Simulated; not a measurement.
# Stretching the Ga chain started as a zigzag, part 3 of 4

Does stretching change the magnetism or the channel count of the Ga chain started as a zigzag?

DFT PBE, plane waves, PAW; relaxation of a chain's period (the session's first sound run).

So far, conductance of the lead as this run defines it (G₀): step 4 (At a set period, period over the relaxed period 0.88 …) 2.03; step 6 (period over the relaxed period 0.92, k-mesh 1×1×36) 2.00; step 8 (period over the relaxed period 0.96, k-mesh 1×1×35) 4.00.

### 10. At a set period, period over the relaxed period 1, k-mesh 1×1×33

This step: DFT PBE, plane waves, PAW; channels and complex bands of a perfect chain.

The period is set to 1.0 times the relaxed one, as the point of reference.

File input.yaml:

```yaml
crystal:
  lattice:
    - [9.0, 0.0, 0.0]
    - [0.0, 7.5, 0.0]
    - [0.0, 0.0, 2.4289298432]
  atoms:
    - { symbol: Ga, position: [0.3615818045, 0.5, 0.0], spin: 0.5 }
    - { symbol: Ga, position: [0.6384181955, 0.5, 0.5], spin: 0.5 }
magnetization:
  spin_polarized: true
kpoints:
  mp_grid: { grid: [1, 1, 33] }
scf:
  occupations: { method: fermi_dirac, width: 0.05 }
hamiltonian:
  xc: pbe
output:
  transmission:
    e_range: [-2, 2]
    de: 0.035
    kmesh: [1, 1]
    reduced_basis: true
    leads: [[0, 0]]
  stress: true
```

The run is started by

```console
> dft run input.yaml --threads 4 --pin off --max-ram 8192MiB --backend cpu --events-out ev --progress --plain --runs-dir out
```

Numbers of over 12 decimals in the logs are rounded to 6 here.

The program printed:

```text
[...]
Crystal: 2 atoms, lattice volume = 163.953 Å³
Basis set: ecut = 420 eV, 3183 PW (Γ)
Bands: 18, of which v1, the nominal top of the filled ones, is band 13 counted from 1 (12 counted from 0)
Symmetry: 8 space group operations
[...]
k-points: 17 of 33
[...]
Starting moments: Σ|m| = 1 μB on 2 of 2 sites
[...]
--- Transmission ---
  basis      : 595 plane waves across, 3 finite elements along
  points     : 1, standing for a mesh of 1 x 1
[...]
crystal 0  : Ga2, at the sites [0, 0], period 2.4289 Å: whole cells are its period
[...]
filled         : 44.0 meV under the level at which it is neutral
    channels       : 4.000000e0 up, 4.000000e0 down
[...]
[key lines of the parts left out:]
SCF converged after 14 iterations
Magnetization: 0.0000 μB (13.0000 up, 13.0000 down)
Free energy (F): -7564.665130 eV
Fermi energy:    -1.029926 eV
P = ⅓ Tr σ = 0.4112 GPa (4.112 kbar)
```

Run time: 34 s. Hardware: 4 threads of Arm Neoverse V2, shared host; peak memory 0.63 GiB; 2 min of CPU time.

Open channels of the lead against energy, zero at the Fermi level:

| energy (eV) | spin up | spin down |
| --- | --- | --- |
| -2.000 | 2 | 2 |
| -1.895 | 2 | 2 |
| -1.790 | 2 | 2 |
| -1.685 | 2 | 2 |
| -1.615 | 2 | 2 |
| -1.510 | 2 | 2 |
| -1.405 | 0 | 0 |
| -1.300 | 0 | 0 |
| -1.195 | 2 | 2 |
| -1.090 | 2 | 2 |
| -0.985 | 2 | 2 |
| -0.915 | 2 | 2 |
| -0.810 | 2 | 2 |
| -0.705 | 2 | 2 |
| -0.600 | 2 | 2 |
| -0.495 | 4 | 4 |
| -0.390 | 4 | 4 |
| -0.285 | 4 | 4 |
| -0.215 | 4 | 4 |
| -0.110 | 4 | 4 |
| -0.005 | 4 | 4 |
| 0.100 | 4 | 4 |
| 0.205 | 4 | 4 |
| 0.310 | 4 | 4 |
| 0.415 | 4 | 4 |
| 0.485 | 4 | 4 |
| 0.590 | 4 | 4 |
| 0.695 | 4 | 4 |
| 0.800 | 4 | 4 |
| 0.905 | 4 | 4 |
| 1.010 | 4 | 4 |
| 1.115 | 5 | 5 |
| 1.185 | 5 | 5 |
| 1.290 | 5 | 5 |
| 1.395 | 5 | 5 |
| 1.500 | 5 | 5 |
| 1.605 | 5 | 5 |
| 1.710 | 5 | 5 |
| 1.815 | 5 | 5 |
| 1.885 | 5 | 5 |

At the computed energy nearest the Fermi level there are 4 spin-up and 4 spin-down channels, and the thermal average gives 4.00 G₀.

### 11. At a strained period, period over the relaxed period 1.04, k-mesh 1×1×32

This step: DFT PBE, plane waves, PAW; relaxation at a fixed period.

The period is set to 1.04 times the relaxed one and the atoms relax within it: the two rows can move towards or away from each other, so bond angles take up part of the strain.

The cell differs from the one that the last finished run ended in (c 2.429 → 2.526 Å).

input.yaml, the sections that differ from step 10:

```yaml
crystal:
  lattice:
    - [9.0, 0.0, 0.0]
    - [0.0, 7.5, 0.0]
    - [0.0, 0.0, 2.526087037]
  atoms:
    - { symbol: Ga, position: [0.362015085, 0.5, 0.0], spin: 0.5 }
    - { symbol: Ga, position: [0.637984915, 0.5, 0.5], spin: 0.5 }
kpoints:
  mp_grid: { grid: [1, 1, 32] }
relax:
  max_steps: 40
# magnetization, scf, hamiltonian: as in step 10
# output: removed
```

The program printed:

```text
[...]
Crystal: 2 atoms, lattice volume = 170.511 Å³
Basis set: ecut = 420 eV, 3347 PW (Γ), exchange–correlation on 128×108×36 points (8 copies of the dense FFT grid, shifted against one another)
Bands: 18, of which v1, the nominal top of the filled ones, is band 13 counted from 1 (12 counted from 0)
Symmetry: 8 space group operations
[...]
k-points: 17 of 32
[...]
--- Forces (eV/Å), atoms counted from 1 ---
  atom   1  Ga     0.00954851     0.00000000     0.00000000
  atom   2  Ga    -0.00954851     0.00000000     0.00000000
  max |Σ_I F_I| component: 0.00e0 eV/Å
--- Relaxed structure (3 steps of the walk, 3 accepted, 0 SCFs on fresh bases) ---
  F+E_penalty+E_count = -7564.67407826 eV   max|allowed force component| = 9.549e-3 eV/Å
  atoms:
    - { symbol: Ga, position: [0.363142, 0.500000, 0.0] }
    - { symbol: Ga, position: [0.636858, 0.500000, 0.500000] }
[key lines of the parts left out:]
SCF converged after 2 iterations
Magnetization: -0.0000 μB (13.0000 up, 13.0000 down)
Free energy (F): -7564.674078 eV
Fermi energy:    -1.176508 eV
```

It took 4.2 s on 4 threads; peak memory 0.47 GiB.

The relaxation ends 0.3 meV an atom lower, with a largest force component of 0.0095 eV/Å.

### 12. The chain at a fixed length, period over the relaxed period 1.04, k-mesh 1×1×32

This step: DFT PBE, plane waves, PAW; channels and complex bands of a perfect chain.

The period is set to 1.04 times the relaxed one: the two rows can move towards or away from each other, so bond angles take up part of the strain.

input.yaml, the sections that differ from step 11:

```yaml
crystal:
  lattice:
    - [9.0, 0.0, 0.0]
    - [0.0, 7.5, 0.0]
    - [0.0, 0.0, 2.526087037]
  atoms:
    - { symbol: Ga, position: [0.3631416194, 0.5, 0.0], spin: 0.5 }
    - { symbol: Ga, position: [0.6368583806, 0.5, 0.5], spin: 0.5 }
output:
  transmission:
    e_range: [-2, 2]
    de: 0.035
    kmesh: [1, 1]
    reduced_basis: true
    leads: [[0, 0]]
  stress: true
# magnetization, kpoints, scf, hamiltonian: as in step 11
# relax: removed
```

The program printed:

```text
[...]
Crystal: 2 atoms, lattice volume = 170.511 Å³
Basis set: ecut = 420 eV, 3347 PW (Γ)
Bands: 18, of which v1, the nominal top of the filled ones, is band 13 counted from 1 (12 counted from 0)
Symmetry: 8 space group operations
[...]
k-points: 17 of 32
[...]
Starting moments: Σ|m| = 1 μB on 2 of 2 sites
[...]
--- Transmission ---
  basis      : 595 plane waves across, 4 finite elements along
  points     : 1, standing for a mesh of 1 x 1
[...]
crystal 0  : Ga2, at the sites [0, 0], period 2.5261 Å: whole cells are its period
[...]
filled         : 9.0 meV under the level at which it is neutral
    channels       : 4.000000e0 up, 4.000000e0 down
[...]
[key lines of the parts left out:]
SCF converged after 14 iterations
Magnetization: -0.0000 μB (13.0000 up, 13.0000 down)
Free energy (F): -7564.674082 eV
Fermi energy:    -1.176516 eV
P = ⅓ Tr σ = -0.1477 GPa (-1.477 kbar)
```

Run time: 53 s. Hardware: 4 threads; peak memory 0.77 GiB.

At the computed energy nearest the Fermi level there are 4 spin-up and 4 spin-down channels, and the thermal average gives 4.00 G₀. The change of length costs -0.012 eV a cell and leaves no moment.

For the conductance of the lead as this run defines it, step 4 gave 2.03 G₀; this run, with period over the relaxed period 1.04 and k-mesh 1×1×32, gives 4.00 G₀ (+98 %).

### 13. At a strained period, period over the relaxed period 1.08, k-mesh 1×1×31

This step: DFT PBE, plane waves, PAW; relaxation at a fixed period.

The period is set to 1.08 times the relaxed one and the atoms relax within it: the two rows can move towards or away from each other, so bond angles take up part of the strain.

The cell differs from the one that the last finished run ended in (c 2.526 → 2.623 Å).

input.yaml, the sections that differ from step 12:

```yaml
crystal:
  lattice:
    - [9.0, 0.0, 0.0]
    - [0.0, 7.5, 0.0]
    - [0.0, 0.0, 2.6232442307]
  atoms:
    - { symbol: Ga, position: [0.362015085, 0.5, 0.0], spin: 0.5 }
    - { symbol: Ga, position: [0.637984915, 0.5, 0.5], spin: 0.5 }
kpoints:
  mp_grid: { grid: [1, 1, 31] }
relax:
  max_steps: 40
# magnetization, scf, hamiltonian: as in step 12
# output: removed
```

The program printed:

```text
[...]
Crystal: 2 atoms, lattice volume = 177.069 Å³
Basis set: ecut = 420 eV, 3483 PW (Γ), exchange–correlation on 128×108×36 points (8 copies of the dense FFT grid, shifted against one another)
Bands: 18, of which v1, the nominal top of the filled ones, is band 13 counted from 1 (12 counted from 0)
Symmetry: 8 space group operations
[...]
k-points: 16 of 31
[...]
--- Forces (eV/Å), atoms counted from 1 ---
  atom   1  Ga     0.00722200     0.00000000     0.00000000
  atom   2  Ga    -0.00722200     0.00000000     0.00000000
  max |Σ_I F_I| component: 8.67e-19 eV/Å
--- Relaxed structure (2 steps of the walk, 2 accepted, 0 SCFs on fresh bases) ---
  F+E_penalty+E_count = -7564.63442862 eV   max|allowed force component| = 7.222e-3 eV/Å
  atoms:
    - { symbol: Ga, position: [0.362015, 0.5, 0.0] }
    - { symbol: Ga, position: [0.637985, 0.5, 0.5] }
[key lines of the parts left out:]
SCF converged after 3 iterations
Magnetization: 0.0000 μB (13.0000 up, 13.0000 down)
Free energy (F): -7564.634429 eV
Fermi energy:    -1.259474 eV
```

Wall time 2.9 s (4 threads); peak memory 0.46 GiB; 11 s of CPU time.

### 14. The chain at a fixed length, period over the relaxed period 1.08, k-mesh 1×1×31

This step: DFT PBE, plane waves, PAW; channels and complex bands of a perfect chain.

The period is set to 1.08 times the relaxed one: the two rows can move towards or away from each other, so bond angles take up part of the strain.

input.yaml, as its differences from that of step 13:

```diff
@@ -16,3 +16,9 @@
   xc: pbe
-relax:
-  max_steps: 40
+output:
+  transmission:
+    e_range: [-2, 2]
+    de: 0.035
+    kmesh: [1, 1]
+    reduced_basis: true
+    leads: [[0, 0]]
+  stress: true
```

The program printed:

```text
[...]
Crystal: 2 atoms, lattice volume = 177.069 Å³
Basis set: ecut = 420 eV, 3483 PW (Γ)
Bands: 18, of which v1, the nominal top of the filled ones, is band 13 counted from 1 (12 counted from 0)
Symmetry: 8 space group operations
[...]
k-points: 16 of 31
[...]
Starting moments: Σ|m| = 1 μB on 2 of 2 sites
[...]
--- Transmission ---
  basis      : 595 plane waves across, 4 finite elements along
  points     : 1, standing for a mesh of 1 x 1
[...]
crystal 0  : Ga2, at the sites [0, 0], period 2.6232 Å: whole cells are its period
[...]
filled         : 30.7 meV over the level at which it is neutral
    channels       : 4.000000e0 up, 4.000000e0 down
[...]
[key lines of the parts left out:]
SCF converged after 15 iterations
Magnetization: 0.0000 μB (13.0000 up, 13.0000 down)
Free energy (F): -7564.634432 eV
Fermi energy:    -1.259481 eV
P = ⅓ Tr σ = -0.6304 GPa (-6.304 kbar)
```

Run time: 60 s. Hardware: 4 threads; peak memory 0.93 GiB.

At the computed energy nearest the Fermi level there are 4 spin-up and 4 spin-down channels, and the thermal average gives 4.00 G₀. The change of length costs 0.030 eV a cell and leaves no moment.

Between step 4 and this run (period over the relaxed period 1.08 and k-mesh 1×1×31) the value for the conductance of the lead as this run defines it moves from 2.03 G₀ to 4.00 G₀ (+98 %).

### 15. At a strained period, period over the relaxed period 1.13, k-mesh 1×1×30

This step: DFT PBE, plane waves, PAW; relaxation at a fixed period.

The period is set to 1.13 times the relaxed one and the atoms relax within it: the two rows can move towards or away from each other, so bond angles take up part of the strain.

The cell differs from the one that the last finished run ended in (c 2.623 → 2.745 Å).

input.yaml, the sections that differ from step 14:

```yaml
crystal:
  lattice:
    - [9.0, 0.0, 0.0]
    - [0.0, 7.5, 0.0]
    - [0.0, 0.0, 2.7446907229]
  atoms:
    - { symbol: Ga, position: [0.362015085, 0.5, 0.0], spin: 0.5 }
    - { symbol: Ga, position: [0.637984915, 0.5, 0.5], spin: 0.5 }
kpoints:
  mp_grid: { grid: [1, 1, 30] }
relax:
  max_steps: 40
# magnetization, scf, hamiltonian: as in step 14
# output: removed
```

The program printed:

```text
[...]
Crystal: 2 atoms, lattice volume = 185.267 Å³
Basis set: ecut = 420 eV, 3663 PW (Γ), exchange–correlation on 128×108×40 points (8 copies of the dense FFT grid, shifted against one another)
Bands: 18, of which v1, the nominal top of the filled ones, is band 13 counted from 1 (12 counted from 0)
Symmetry: 8 space group operations
[...]
k-points: 16 of 30
[...]
--- Forces (eV/Å), atoms counted from 1 ---
  atom   1  Ga     0.00156525     0.00000000     0.00000000
  atom   2  Ga    -0.00156525     0.00000000     0.00000000
  max |Σ_I F_I| component: 4.34e-19 eV/Å
--- Relaxed structure (2 steps of the walk, 2 accepted, 0 SCFs on fresh bases) ---
  F+E_penalty+E_count = -7564.54392309 eV   max|allowed force component| = 1.565e-3 eV/Å
  atoms:
    - { symbol: Ga, position: [0.361256, 0.5, 0.0] }
    - { symbol: Ga, position: [0.638744, 0.5, 0.5] }
[key lines of the parts left out:]
SCF converged after 7 iterations
Magnetization: 0.0000 μB (13.0000 up, 13.0000 down)
Free energy (F): -7564.543923 eV
Fermi energy:    -1.346938 eV
```

It took 3.5 s on 4 threads; peak memory 0.48 GiB.

### 16. At a set period, period over the relaxed period 1.13, k-mesh 1×1×30

This step: DFT PBE, plane waves, PAW; channels and complex bands of a perfect chain.

The period is set to 1.13 times the relaxed one: the two rows can move towards or away from each other, so bond angles take up part of the strain.

input.yaml, the sections that differ from step 15:

```yaml
crystal:
  lattice:
    - [9.0, 0.0, 0.0]
    - [0.0, 7.5, 0.0]
    - [0.0, 0.0, 2.7446907229]
  atoms:
    - { symbol: Ga, position: [0.3612561018, 0.5, 0.0], spin: 0.5 }
    - { symbol: Ga, position: [0.6387438982, 0.5, 0.5], spin: 0.5 }
output:
  transmission:
    e_range: [-2, 2]
    de: 0.035
    kmesh: [1, 1]
    reduced_basis: true
    leads: [[0, 0]]
  stress: true
# magnetization, kpoints, scf, hamiltonian: as in step 15
# relax: removed
```

The program printed:

```text
[...]
Crystal: 2 atoms, lattice volume = 185.267 Å³
Basis set: ecut = 420 eV, 3663 PW (Γ)
Bands: 18, of which v1, the nominal top of the filled ones, is band 13 counted from 1 (12 counted from 0)
Symmetry: 8 space group operations
[...]
k-points: 16 of 30
[...]
Starting moments: Σ|m| = 1 μB on 2 of 2 sites
[...]
--- Transmission ---
  basis      : 595 plane waves across, 4 finite elements along
  points     : 1, standing for a mesh of 1 x 1
[...]
crystal 0  : Ga2, at the sites [0, 0], period 2.7447 Å: whole cells are its period
[...]
filled         : 27.6 meV over the level at which it is neutral
    channels       : 4.000000e0 up, 4.000000e0 down
[...]
[key lines of the parts left out:]
SCF converged after 14 iterations
Magnetization: -0.0000 μB (13.0000 up, 13.0000 down)
Free energy (F): -7564.543928 eV
Fermi energy:    -1.346943 eV
P = ⅓ Tr σ = -0.9109 GPa (-9.109 kbar)
```

Run time: 57 s. Hardware: 4 threads; peak memory 0.81 GiB; 3.3 min of CPU time.

Table of open channels of the lead by energy, zero at the Fermi level:

| energy (eV) | spin up | spin down |
| --- | --- | --- |
| -2.000 | 2 | 2 |
| -1.895 | 0 | 0 |
| -1.790 | 0 | 0 |
| -1.685 | 0 | 0 |
| -1.615 | 0 | 0 |
| -1.510 | 0 | 0 |
| -1.405 | 0 | 0 |
| -1.300 | 0 | 0 |
| -1.195 | 2 | 2 |
| -1.090 | 2 | 2 |
| -0.985 | 2 | 2 |
| -0.915 | 2 | 2 |
| -0.810 | 2 | 2 |
| -0.705 | 3 | 3 |
| -0.600 | 4 | 4 |
| -0.495 | 4 | 4 |
| -0.390 | 4 | 4 |
| -0.285 | 4 | 4 |
| -0.215 | 4 | 4 |
| -0.110 | 4 | 4 |
| -0.005 | 4 | 4 |
| 0.100 | 4 | 4 |
| 0.205 | 4 | 4 |
| 0.310 | 4 | 4 |
| 0.415 | 4 | 4 |
| 0.485 | 4 | 4 |
| 0.590 | 4 | 4 |
| 0.695 | 4 | 4 |
| 0.800 | 4 | 4 |
| 0.905 | 4 | 4 |
| 1.010 | 4 | 4 |
| 1.115 | 4 | 4 |
| 1.185 | 4 | 4 |
| 1.290 | 4 | 4 |
| 1.395 | 4 | 4 |
| 1.500 | 4 | 4 |
| 1.605 | 5 | 5 |
| 1.710 | 5 | 5 |
| 1.815 | 5 | 5 |
| 1.885 | 3 | 3 |

At the computed energy nearest the Fermi level there are 4 spin-up and 4 spin-down channels, and the thermal average gives 4.00 G₀. The change of length costs 0.118 eV a cell and leaves no moment.

For the conductance of the lead as this run defines it, step 4 gave 2.03 G₀; this run, with period over the relaxed period 1.13 and k-mesh 1×1×30, gives 4.00 G₀ (+98 %).

### 17. Strain along the wire, period over the relaxed period 1.2, k-mesh 1×1×28

This step: DFT PBE, plane waves, PAW; relaxation at a fixed period.

The period is set to 1.2 times the relaxed one and the atoms relax within it: the two rows can move towards or away from each other, so bond angles take up part of the strain.

The cell differs from the one that the last finished run ended in (c 2.745 → 2.915 Å).

input.yaml, the sections that differ from step 16:

```yaml
crystal:
  lattice:
    - [9.0, 0.0, 0.0]
    - [0.0, 7.5, 0.0]
    - [0.0, 0.0, 2.9147158119]
  atoms:
    - { symbol: Ga, position: [0.362015085, 0.5, 0.0], spin: 0.5 }
    - { symbol: Ga, position: [0.637984915, 0.5, 0.5], spin: 0.5 }
kpoints:
  mp_grid: { grid: [1, 1, 28] }
relax:
  max_steps: 40
# magnetization, scf, hamiltonian: as in step 16
# output: removed
```

The program printed:

```text
[...]
Crystal: 2 atoms, lattice volume = 196.743 Å³
Basis set: ecut = 420 eV, 3831 PW (Γ), exchange–correlation on 128×108×40 points (8 copies of the dense FFT grid, shifted against one another)
Bands: 18, of which v1, the nominal top of the filled ones, is band 13 counted from 1 (12 counted from 0)
Symmetry: 8 space group operations
[...]
k-points: 15 of 28
[...]
--- Forces (eV/Å), atoms counted from 1 ---
  atom   1  Ga    -0.00105513     0.00000000     0.00000000
  atom   2  Ga     0.00105513     0.00000000     0.00000000
  max |Σ_I F_I| component: 0.00e0 eV/Å
--- Relaxed structure (5 steps of the walk, 5 accepted, 0 SCFs on fresh bases) ---
  F+E_penalty+E_count = -7564.36005914 eV   max|allowed force component| = 1.055e-3 eV/Å
  atoms:
    - { symbol: Ga, position: [0.368331, 0.5, 0.0] }
    - { symbol: Ga, position: [0.631669, 0.5, 0.5] }
[key lines of the parts left out:]
SCF converged after 3 iterations
Magnetization: 0.0000 μB (13.0000 up, 13.0000 down)
Free energy (F): -7564.360059 eV
Fermi energy:    -1.484325 eV
```

It took 7 s on 4 threads; peak memory 0.49 GiB; 26 s of CPU time.

The relaxation ends 5.7 meV an atom lower, with a largest force component of 0.0011 eV/Å.

### 18. The chain at a fixed length, period over the relaxed period 1.2, k-mesh 1×1×28

This step: DFT PBE, plane waves, PAW; channels and complex bands of a perfect chain.

The period is set to 1.2 times the relaxed one: the two rows can move towards or away from each other, so bond angles take up part of the strain.

input.yaml, the sections that differ from step 17:

```yaml
crystal:
  lattice:
    - [9.0, 0.0, 0.0]
    - [0.0, 7.5, 0.0]
    - [0.0, 0.0, 2.9147158119]
  atoms:
    - { symbol: Ga, position: [0.3683307192, 0.5, 0.0], spin: 0.5 }
    - { symbol: Ga, position: [0.6316692808, 0.5, 0.5], spin: 0.5 }
output:
  transmission:
    e_range: [-2, 2]
    de: 0.035
    kmesh: [1, 1]
    reduced_basis: true
    leads: [[0, 0]]
  stress: true
# magnetization, kpoints, scf, hamiltonian: as in step 17
# relax: removed
```

The program printed:

```text
[...]
Crystal: 2 atoms, lattice volume = 196.743 Å³
Basis set: ecut = 420 eV, 3831 PW (Γ)
Bands: 18, of which v1, the nominal top of the filled ones, is band 13 counted from 1 (12 counted from 0)
Symmetry: 8 space group operations
[...]
k-points: 15 of 28
[...]
Starting moments: Σ|m| = 1 μB on 2 of 2 sites
[...]
--- Transmission ---
  basis      : 595 plane waves across, 4 finite elements along
  points     : 1, standing for a mesh of 1 x 1
[...]
crystal 0  : Ga2, at the sites [0, 0], period 2.9147 Å: whole cells are its period
[...]
filled         : 15.6 meV under the level at which it is neutral
    channels       : 4.000000e0 up, 4.000000e0 down
[...]
[key lines of the parts left out:]
SCF converged after 15 iterations
Magnetization: -0.0000 μB (13.0000 up, 13.0000 down)
Free energy (F): -7564.360064 eV
Fermi energy:    -1.484342 eV
P = ⅓ Tr σ = -0.8523 GPa (-8.523 kbar)
```

It took 38 s on 4 threads; peak memory 0.6 GiB.

At the computed energy nearest the Fermi level there are 4 spin-up and 4 spin-down channels, and the thermal average gives 4.00 G₀. The change of length costs 0.305 eV a cell and leaves no moment.

Between step 4 and this run (period over the relaxed period 1.2 and k-mesh 1×1×28) the value for the conductance of the lead as this run defines it moves from 2.03 G₀ to 4.00 G₀ (+98 %).

(Continued in part 4 of 4.)

[Logs are printed without paths, hosts, clocks, repeated set-up lines and the standing remarks that a program may print on its own settings, such as how far it seeks lower states.]

[Hosts, paths, dates, database ids (printed as entryN), source tags and the programs' standing remarks are cut or masked in the printed files.]
